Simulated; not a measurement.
# Simulated STM of CO on Rh(111), hcp site, part 2 of 3

Wanted: filled- and empty-state images of CO on Rh(111), hcp site.

Plane-wave DFT, PBE-D3(BJ), built-in PAW (the session's first sound run).

So far, work function, upper face (eV): step 2 (relaxation) 5.70.

### 3. Images and spectra

This step: plane-wave DFT, PBE-D3(BJ), built-in PAW; Tersoff-Hamann images.

In the Tersoff-Hamann model the current follows the density of the states between the Fermi level and the bias, at the tip's place. That density is a faint tail, so the mesh is dense, empty bands are added and converged tightly, and narrow windows give the spectrum.

File input.yaml:

```yaml
crystal:
  lattice:
    - [8.0610173055, 0.0, 0.0]
    - [4.0305086528, 6.9810457669, 0.0]
    - [0.0, 0.0, 23.9882020458]
  atoms:
    - { symbol: Rh, position: [0.1111111122, 0.1111111122, 0.354340854] }
    - { symbol: Rh, position: [0.1111111122, 0.4444444422, 0.354340854] }
    - { symbol: Rh, position: [0.1111111089, 0.7777777789, 0.354340854] }
    - { symbol: Rh, position: [0.4444444422, 0.1111111122, 0.354340854] }
    - { symbol: Rh, position: [0.4444444422, 0.4444444422, 0.354340854] }
    - { symbol: Rh, position: [0.4444444422, 0.7777777822, 0.354340854] }
    - { symbol: Rh, position: [0.7777777789, 0.1111111089, 0.354340854] }
    - { symbol: Rh, position: [0.7777777822, 0.4444444422, 0.354340854] }
    - { symbol: Rh, position: [0.7777777789, 0.7777777789, 0.354340854] }
    - { symbol: Rh, position: [0.2222222222, 0.2222222222, 0.4441102418] }
    - { symbol: Rh, position: [0.2224245742, 0.5547222162, 0.4440236411] }
    - { symbol: Rh, position: [0.2224245742, 0.8895198762, 0.4440236411] }
    - { symbol: Rh, position: [0.5547222162, 0.2224245742, 0.4440236411] }
    - { symbol: Rh, position: [0.5555555556, 0.5555555556, 0.4437211047] }
    - { symbol: Rh, position: [0.5547222162, 0.8895198762, 0.4440236411] }
    - { symbol: Rh, position: [0.8895198762, 0.2224245742, 0.4440236411] }
    - { symbol: Rh, position: [0.8895198762, 0.5547222162, 0.4440236411] }
    - { symbol: Rh, position: [0.8888888889, 0.8888888889, 0.4439424509] }
    - { symbol: Rh, position: [-0.0019041797, -0.0019041797, 0.5333101953] }
    - { symbol: Rh, position: [-0.0042660089, 0.3354663378, 0.536510518] }
    - { symbol: Rh, position: [-0.0019041797, 0.6704750261, 0.5333101953] }
    - { symbol: Rh, position: [0.3354663378, -0.0042660089, 0.536510518] }
    - { symbol: Rh, position: [0.3354663378, 0.3354663378, 0.536510518] }
    - { symbol: Rh, position: [0.3338824702, 0.6663920982, 0.533543671] }
    - { symbol: Rh, position: [0.6704750261, -0.0019041797, 0.5333101953] }
    - { symbol: Rh, position: [0.6663920982, 0.3338824702, 0.533543671] }
    - { symbol: Rh, position: [0.6663920982, 0.6663920982, 0.533543671] }
    - { symbol: O, position: [0.2222222222, 0.2222222222, 0.6424728075] }
    - { symbol: C, position: [0.2222222222, 0.2222222222, 0.5928493199] }
kpoints:
  mp_grid: { grid: [12, 12, 1] }
hamiltonian:
  xc: pbe
  dispersion: d3bj
scf:
  occupations: { method: fermi_dirac, width: 0.05 }
  convergence: { dr2_threshold: 1.0e-09 }
  n_extra_bands: 52
efield:
  axis: 3
  dipole_correction: true
  ramp_position: 0.97
  ramp_width: 0.06
output:
  band_densities:
    - { e_range: [-0.3, 0] }
    - { e_range: [-1.0, 0] }
    - { e_range: [-2.0, 0] }
    - { e_range: [0, 0.3] }
    - { e_range: [0, 1.0] }
    - { e_range: [0, 2.0] }
    - { e_range: [-2.0, -1.8] }
    - { e_range: [-1.8, -1.6] }
    - { e_range: [-1.6, -1.4] }
    - { e_range: [-1.4, -1.2] }
    - { e_range: [-1.2, -1.0] }
    - { e_range: [-1.0, -0.8] }
    - { e_range: [-0.8, -0.6] }
    - { e_range: [-0.6, -0.4] }
    - { e_range: [-0.4, -0.2] }
    - { e_range: [-0.2, 0.0] }
    - { e_range: [0.0, 0.2] }
    - { e_range: [0.2, 0.4] }
    - { e_range: [0.4, 0.6] }
    - { e_range: [0.6, 0.8] }
    - { e_range: [0.8, 1.0] }
    - { e_range: [1.0, 1.2] }
    - { e_range: [1.2, 1.4] }
    - { e_range: [1.4, 1.6] }
    - { e_range: [1.6, 1.8] }
    - { e_range: [1.8, 2.0] }
  band_residual_tolerance: 0.0001
  dos: { projected: true, e_range: [-5, 4] }
  write_potential: true
  write_density: true
  volumetric_format: npy
```

Launch:

```console
> dft run input.yaml --threads 4 --pin off --max-ram 12288MiB --backend cpu --events-out ev --progress --plain --runs-dir out
```

Numbers of over 12 decimals in the logs are rounded to 6 here.

Output:

```text
[...]
Crystal: 29 atoms, lattice volume = 1349.920 Å³
Basis set: ecut = 420 eV, 26523 PW (Γ)
Bands: 287, of which v1, the nominal top of the filled ones, is band 235 counted from 1 (234 counted from 0)
Symmetry: 6 space group operations
[...]
k-points: 19 of 144 (time reversal used)
[...]
SCF iter   1: F=—  HF=-173694.211199 eV  |F-HF|=—  |Δ(HF+E_count)|=         —  Δρ=5.51e-3  dr2=5.80e-1  ethr=1.77e-3  p=-0.242 e·Å  D=-3.25e-2 V/Å  ΔV_dip=0.78 eV  dr2_dipole=6.79e-3  V_vac-E_F(+/−)=5.67/4.89 eV  ⟨swp⟩=7.9  Hψ=23682  notcnv=0  defer=235
[...]
SCF iter  12: F=-173694.182323 eV  HF=-173694.182323 eV  |F-HF|=3.06e-9  |Δ(HF+E_count)|=   6.02e-9  Δρ=1.28e-7  dr2=3.26e-10  ethr=1.00e-12  p=-0.189 e·Å  D=-2.53e-2 V/Å  ΔV_dip=0.61 eV  dr2_dipole=6.33e-12  V_vac-E_F(+/−)=5.68/5.07 eV  ⟨swp⟩=22.5  Hψ=23111  notcnv=0
SCF 1 converged in 12 iterations: F = -173694.182323 eV  dr2 = 3.26e-10
[...]
NSCF: frozen V_eff on 8 k-points
efield: sawtooth ramp at fractional position 0.9700 (kept from the solve that this one continues, or follows in the run), width 0.0600; the density the first Hamiltonian is built on has a dipole p = -0.189 e·Å; the dipole correction subtracts the counter field D = -2.53e-2 V/Å, which shifts the + side's vacuum level by +0.61 eV against the − side's; the planar-averaged density in the ramp window peaks in size at 5.4e-7 e/Å³
WARN: The input density's exchange-correlation potential varies sharply where the density is thin. Do not read a vacuum level from v_tot or v_xc, or from such a field of the output density. On a cell that repeats whose density bears no net charge and no dipole along the vacuum's axis use v_es (v_loc + v_h of the components); under efield.dipole_correction with no amplitude use v_es + v_field, which holds any external [...]
SCF converged after 12 iterations
Free energy (F): -173694.182323 eV
[...]
Internal energy: -173693.800738 eV  (E = F + TS)
E sigma→0 (E₀):  -173693.991530 eV
Entropy (-TS):   -0.381585 eV (-13.158 meV/atom)
Fermi energy:    2.433565 eV
Dipole field:    D = -0.025287 V/Å  (p = -0.188647 e·Å, saw-weighted, corrected)
Work function:   Φ+ = 5.6782 eV   Φ− = 5.0717 eV
[...]
--- Band table (eV; the first three rows and the last of 19) ---
  k-point 0: bands = [... 231 lower, 2.2318, 2.2903, 2.3559, 2.3559, 2.3849, 2.3849, 2.3927, 2.4088, ... 48 higher]
  k-point 1: bands = [... 231 lower, 2.2717, 2.3011, 2.3352, 2.3489, 2.4054, 2.4232, 2.4254, 2.4374, ... 48 higher]
  k-point 2: bands = [... 231 lower, 2.2908, 2.3179, 2.3252, 2.3808, 2.4073, 2.4729, 2.4769, 2.4973, ... 48 higher]
  k-point 18: bands = [... 231 lower, 2.3463, 2.4593, 2.4739, 2.4765, 2.5889, 2.5956, 2.6482, 2.6500, ... 48 higher]
--- Band densities, each state counted as filled ---
  window                                       electrons  max residual (eV)  cut levels
  e_range: [-0.3, 0]                           12.013889             2.8e-6           0
  e_range: [-1, 0]                             37.500000             2.8e-6           0
  e_range: [-2, 0]                             83.611111             2.8e-6           0
  e_range: [0, 0.3]                            18.944444             1.7e-5           0
  e_range: [0, 1]                              42.638889             4.2e-5           0
  e_range: [0, 2]                              50.319444             4.2e-5           0
  e_range: [-2, -1.8]                           8.097222             7.7e-7           0
  e_range: [-1.8, -1.6]                         6.694444             8.5e-7           0
  e_range: [-1.6, -1.4]                         8.361111             7.7e-7           0
  e_range: [-1.4, -1.2]                        10.430556             7.6e-7           0
  e_range: [-1.2, -1]                          12.527778             8.4e-7           0
  e_range: [-1, -0.8]                           7.527778             7.6e-7           0
  e_range: [-0.8, -0.6]                         6.166667             7.7e-7           0
  e_range: [-0.6, -0.4]                         7.416667             7.9e-7           0
  e_range: [-0.4, -0.2]                         8.111111             1.4e-6           0
  e_range: [-0.2, 0]                            8.277778             2.8e-6           0
  e_range: [0, 0.2]                            11.138889             1.7e-5           0
  e_range: [0.2, 0.4]                          12.930556             2.1e-5           0
  e_range: [0.4, 0.6]                           8.333333             2.0e-5           0
  e_range: [0.6, 0.8]                           7.361111             4.0e-5           0
  e_range: [0.8, 1]                             2.875000             4.2e-5           0
  e_range: [1, 1.2]                             1.222222             1.4e-5           0
  e_range: [1.2, 1.4]                           1.569444             1.5e-5           0
  e_range: [1.4, 1.6]                           1.875000             2.5e-5           0
  e_range: [1.6, 1.8]                           1.277778             2.9e-5           0
  e_range: [1.8, 2]                             1.736111             2.0e-5           0
```

Wall time 14 min (4 threads of Arm Neoverse V1, shared host); peak memory 10 GiB; 56 min of CPU time.

In the SCF lines HF is the Harris–Foulkes energy and dr2 the Hartree energy of the density residual, in eV; the loop may stop once dr2 is under the threshold and the program's other checks hold. Hψ counts applications of the Hamiltonian.

Numbers from this step:

```yaml
energy_at_zero_smearing: -173693.9915 eV
work_function_upper_face: 5.678 eV
work_function_lower_face: 5.072 eV
dipole_along_the_normal: -0.1886 e·Å
decay_constant_at_minus_0p3_v: 1.329 Å⁻¹
decay_constant_at_minus_1_v: 1.351 Å⁻¹
decay_constant_at_minus_2_v: 1.403 Å⁻¹
decay_constant_at_plus_0p3_v: 1.313 Å⁻¹
decay_constant_at_plus_1_v: 1.235 Å⁻¹
decay_constant_at_plus_2_v: 1.117 Å⁻¹
step_between_the_vacuum_levels: 0.6066 eV
```

Tip height over the top atom over a1 and a2. Constant current at the density 3.348e-08 e/Å^3, sample bias +2 V.

Values in Å, 12 rows by 16 columns, each cell a mean:
```
5.020 5.006 4.995 4.987 4.985 4.984 4.984 4.984 4.985 4.991 5.003 5.016 5.028 5.035 5.036 5.031
5.028 5.016 5.003 4.990 4.981 4.976 4.974 4.974 4.978 4.985 4.996 5.009 5.022 5.032 5.037 5.036
5.027 5.019 5.009 4.999 4.990 4.983 4.978 4.977 4.979 4.984 4.992 5.001 5.011 5.021 5.027 5.030
5.016 5.011 5.005 4.999 4.995 4.991 4.988 4.986 4.986 4.988 4.991 4.995 4.998 5.004 5.010 5.015
5.001 5.000 4.995 4.990 4.987 4.988 4.989 4.991 4.992 4.992 4.991 4.989 4.988 4.988 4.992 4.997
4.995 4.997 4.994 4.987 4.981 4.978 4.980 4.985 4.990 4.992 4.990 4.985 4.980 4.978 4.981 4.987
4.999 5.007 5.008 5.001 4.989 4.979 4.974 4.977 4.983 4.989 4.990 4.985 4.978 4.973 4.976 4.986
5.005 5.020 5.027 5.025 5.013 4.997 4.981 4.975 4.977 4.985 4.991 4.989 4.982 4.975 4.976 4.986
5.004 5.023 5.038 5.045 5.037 5.022 5.001 4.985 4.980 4.984 4.991 4.994 4.991 4.983 4.980 4.986
4.998 5.014 5.031 5.044 5.045 5.035 5.017 5.000 4.989 4.988 4.994 5.000 5.002 4.996 4.989 4.988
4.996 5.002 5.013 5.025 5.031 5.029 5.019 5.006 4.997 4.995 5.001 5.009 5.014 5.012 5.006 4.999
5.005 4.998 4.996 5.001 5.006 5.009 5.005 4.999 4.995 4.997 5.006 5.017 5.025 5.027 5.024 5.016
```
Columns: a1 from 0 to 0.963; rows upwards: a2 from 0 to 0.963.

Tip height over the top atom over a1 and a2. Constant current at the density 1.201e-09 e/Å^3, sample bias -0.3 V.

Ten even steps from '_' (4.86 Å) to '@' (5.22 Å):
```
::::----====++++++****++++++====----::::..............
..::::::----========++========----::::::..............
......::::::--------------------::::::................
..........::::::::::::::::::::::::::..................
......................................................
......................................................
............____________________________..............
::::........______________________________........::::
::::::::......____________________________......::::::
------::::::....__________________________....::::::--
======----::::....________________________....::::----
==++++====----::....______________________....::----==
++++++++++====--::....____________________....::--====
************++==--::....__________________....::--==++
**##########**++==--::....________________....::--==++
**##%%%%%%%%##**++==--::....______________....::--==++
####%%%%%%%%%%####**++--::....____________....::--++**
####%%@@@@@@@@%%####**==--::....__________....::--==**
####%%@@@@@@@@@@%%####++==--::....________....::--==++
**##%%@@@@@@@@@@@@%%##**++==--::....______....::--==++
**##%%@@@@@@@@@@@@@@%%##**++==--::....____....::--==++
**##%%%%@@@@@@@@@@@@%%%%##**==--::::..........::::--==
++**##%%%%@@@@@@@@@@%%%%##**++==--::............::--==
==++**##%%%%@@@@@@@@%%%%##**++==--::::..........::::--
==++++**##%%%%%%%%%%%%%%##**++++==--::............::--
--==++++**################**++++==--::::..........::::
::--====++******######******++====--::::............::
```
Columns: a1 from 0 to 0.963; rows upwards: a2 from 0 to 0.963.

Tip height over the top atom over a1 and a2. Constant current at the density 1.110e-06 e/Å^3, sample bias -2 V.

Ten even steps from '0' (2.75 Å) to '9' (3.31 Å):
```
001235567777655321000000000
000123445565544321000000000
000011233444433211000000000
000000112223222110000000000
000000001111111100000000000
000000000000000000000000000
000000000000000000000000000
000000000000000000000000000
100000000000000000000000000
111110000000000000000000111
333221100000000000000001122
444433211000000000000011233
566655432100000000000012345
677776543210000000000012345
788888765421000000000012456
889999887543100000000013457
899999998764210000000012467
899999999875421000000012457
899999999987532100000012357
899999999998643100000001346
789999999998754210000001245
689999999999865310000000135
578999999999875321000000123
467899999999876421000000012
346789999999876431000000001
134678899998876431000000000
113456788888765431100000000
```
Columns: a1 from 0 to 0.963; rows upwards: a2 from 0 to 0.963.

Tip height over the top atom over a1 and a2. Constant current at the density 4.044e-09 e/Å^3, sample bias -2 V.

Ten even steps from '0' (4.84 Å) to '9' (5.22 Å):
```
123445666776665443211000001
112234455666554432211000000
011123344455444332111000000
000112233333333322110000000
000011112222222211110000000
000000111111111111100000000
110000000111111110000000111
111110000000000000000011111
222111100000000000000111122
333222110000000000000112223
444433211100000000001112334
555544332110000000001123344
666665443211000000001123445
677776654321100000001123456
778887765432110000001123456
788888876653211000001123566
788999887765321100001123567
889999998876432110001123467
789999999876543210000123456
789999999987654311000113456
788999999988764321100112346
678999999998765432100012345
678899999998876432110011234
567889999998876542110001124
456788899988876543210000123
345677888888776543211000112
234566777877766543211000011
```
Columns: a1 from 0 to 0.963; rows upwards: a2 from 0 to 0.963.

Density over a1 and a2. Constant height 5 Å over the top atom, sample bias -0.3 V.

Ten even steps from '0' (0.84 × 1e-9 e/Å³) to '9' (2.19 × 1e-9 e/Å³):
```
112233444444443322111100011
111122233333332221111110011
111111222222222211111100000
001111111111111111111000000
000000011111111110000000010
100000000000000000000000111
111000000000000000000001111
111100000000000000000001111
111110000000000000000001111
222111000000000000000001112
222221110000000000000011122
333332211000000000000011223
444443221100000000000011223
455554432110000000000011234
556665543211000000000011234
567777654321100000000011234
567888765432110000000011234
577888877543211000000011234
578899988754321100000011234
567899998765432110000011234
567899999876542210000001224
457889999887543211000001123
456788999887654321100001123
345678888887654321110001112
234567778777654322111001112
223455667766554322111000111
122344555555544322111100111
```
Columns: a1 from 0 to 0.963; rows upwards: a2 from 0 to 0.963.

The local density of states 4 A over the top atom by energy, zero at the Fermi level; values in e/(Å³ eV):

```
energy (eV)  mean over the cell  over O (atom 28)  over C (atom 29)
      -1.90              1.9e-8            4.7e-8            4.7e-8
      -1.70              2.3e-8            6.1e-8            6.1e-8
      -1.50              3.0e-8            4.7e-8            4.7e-8
      -1.30              1.9e-8            3.3e-8            3.3e-8
      -1.10              1.9e-8            4.4e-8            4.4e-8
      -0.90              3.5e-8            7.2e-8            7.2e-8
      -0.70              4.2e-8            9.1e-8            9.1e-8
      -0.50              3.3e-8            6.7e-8            6.7e-8
      -0.30              5.4e-8            1.2e-7            1.2e-7
      -0.10              4.8e-8            9.8e-8            9.8e-8
       0.10              4.5e-8            8.0e-8            8.0e-8
       0.30              7.2e-8            9.5e-8            9.5e-8
       0.50              4.6e-8            6.4e-8            6.4e-8
       0.70              6.8e-8            9.4e-8            9.4e-8
       0.90              8.0e-8            1.5e-7            1.5e-7
       1.10              1.1e-7            1.8e-7            1.8e-7
       1.30              2.0e-7            3.4e-7            3.4e-7
       1.50              2.3e-7            1.5e-7            1.5e-7
       1.70              2.2e-7            2.5e-7            2.5e-7
       1.90              4.6e-7            4.6e-7            4.6e-7
```

States from -2 to 0 eV. Table of planar mean of the window's density by height over the top atom:

```
height over the top atom (Å)  planar mean of the window's density (e/Å³)
                        1.50                                      1.1e-4
                        1.75                                      4.7e-5
                        2.00                                      2.2e-5
                        2.25                                      1.0e-5
                        2.50                                      4.8e-6
                        2.75                                      2.3e-6
                        3.00                                      1.1e-6
                        3.25                                      5.4e-7
                        3.50                                      2.6e-7
                        3.75                                      1.3e-7
                        4.00                                      6.4e-8
                        4.25                                      3.2e-8
                        4.50                                      1.6e-8
                        4.75                                      8.0e-9
                        5.00                                      4.0e-9
                        5.25                                      2.0e-9
                        5.50                                      1.0e-9
                        5.75                                     5.3e-10
                        6.00                                     2.7e-10
                        6.25                                     1.4e-10
                        6.50                                     6.9e-11
                        6.75                                     3.6e-11
                        7.00                                     2.3e-11
```

Projected DOS per atom over height of the atomic layer and energy from the Fermi level. Layers: Rh9 Rh9 Rh9 C O from below.

Values in states/eV, 22 rows by 5 columns, each cell a mean:
```
0.17 0.22 0.22 0.85 0.32
0.19 0.20 0.18 0.67 0.27
0.21 0.22 0.22 0.77 0.33
0.24 0.24 0.24 0.48 0.21
0.23 0.21 0.23 0.30 0.14
0.25 0.21 0.25 0.23 0.10
0.25 0.19 0.27 0.17 0.05
0.66 0.45 0.62 0.13 0.05
1.63 2.08 1.50 0.10 0.08
2.09 1.87 1.92 0.15 0.23
1.59 1.54 1.46 0.14 0.24
1.19 1.04 1.11 0.09 0.17
2.40 1.41 2.43 0.09 0.29
1.67 0.84 1.70 0.11 0.56
1.80 0.77 1.72 0.07 0.44
2.34 1.47 2.16 0.05 0.39
1.99 1.80 1.94 0.03 0.36
1.61 1.88 1.74 0.04 0.18
1.46 1.28 1.46 0.06 0.27
0.99 0.90 1.03 0.06 0.16
0.89 1.12 0.94 0.08 0.20
1.43 2.19 1.37 0.18 0.46
```
Columns: height of the atomic layer (Å) from 8.5 to 15.4 (not evenly spaced); rows upwards: energy from the Fermi level (eV) from -4.97 to 3.92.

Band density in the ca plane at fractional y = 0.222, with atoms of Rh and O and C within 0.2 Å of it.

Ten steps, logarithmic in the rise over the least value, from '0' (0.00 Å⁻³) to '9' (0.30 Å⁻³), each cell a mean:
```
12233321477874123332210000000000000000000000
11112111589974111111110000000000000000000000
11111112589974111111100000000000000000000000
11223322588874123222110000000000000000000000
12345532356542234433210000000000000000000000
12346642123221356543210000000000000000000000
12345642133321356543210000000000000000000000
12334432467653234432210000000000000000000000
11222212589974112221110000000000000000000000
11111112579974111111100000000000000000000000
11222211589974112222110000000000000000000000
12334431366763123333210000000000000000000000
12445642133331245543210000000000000000000000
13456642123321245543210000000000000000000000
12345432356652234433210221000000000000000000
12223212588874112223312552000000000000000000
11211112589974111113323662000000000000000000
12222112589974111113313662000000000000000000
12333322478874123323311442000000000000000000
12345542245542235533210111000000000000000000
13456652122221246543210000000000000000000000
12345542234442245543210000000000000000000000
```
Columns run along c (16.0 Å, from fractional 0.28 to 0.95 of the cell), rows up along a (8.1 Å). Atoms in or near the plane, at fractional coordinates: Rh at (0.44, 0.22), Rh at (0.44, 0.55), Rh at (0.44, 0.89), O at (0.64, 0.22), C at (0.59, 0.22).

(Part 2 of 3 ends here.)

[Logs are printed without paths, hosts, clocks, repeated set-up lines and the standing remarks that a program may print on its own settings, such as how far it seeks lower states.]

[Hosts, paths, dates, database ids (printed as entryN), source tags and the programs' standing remarks are cut or masked in the printed files.]
